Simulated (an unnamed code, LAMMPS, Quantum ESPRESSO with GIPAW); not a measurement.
# Si4Al4Sr2O16: predicting 87Sr parameters site by site

The model is an aluminosilicate glass of 26 atoms, Si4Al4Sr2O16, relaxed by DFT.

| atom | surroundings | mean bond (Å) |
| --- | --- | --- |
| Sr9 | Sr[8] | 2.729 |
| Sr10 | Sr[6] | 2.731 |

Estimate the calculated NMR parameters of the sites listed (PBE; shieldings by GIPAW, field gradients by a separate PAW run).

σ_iso holds no macroscopic shape term. C_Q is for 87Sr.

| atom | σ_iso (ppm) | span (ppm) | C_Q (MHz) | η_Q |
| --- | --- | --- | --- | --- |
| Sr9 | 2971 | 160 | -67.5 | 0.83 |
| Sr10 | 3052 | 185 | 66.9 | 0.52 |

The shares of structural units belong to this one small cell, cooled at 20 K/ps, and are not those of a real glass; strain and the lack of motion tend to raise C_Q of tetrahedral and modifier sites. The k mesh (2×2×2, shifted) is coarse and was not converged for this cell.

Wall times in the study that this comes from, which may hold more runs than are used here (PBE, SrAl2Si2O8, 26 atoms, k-mesh 2×2×2), on shared hosts:

| program | run | cutoff | hardware | wall time |
| --- | --- | --- | --- | --- |
| unnamed code | SCF and fields at the nuclei | 420 eV | 4 threads of Arm Neoverse N1 | 14 s |

Each time is that of one step. Some steps read the files of earlier runs, which need not all be listed here.

[Hosts, paths, dates, database ids (printed as entryN), source tags and the programs' standing remarks are cut or masked in the printed files.]

[Where a shifted k mesh is named, it is that of the shielding runs; field gradients and relaxations by the unnamed code can have run on the unshifted mesh.]

[This study's Quantum ESPRESSO runs used a patched development version (8.0dev).]
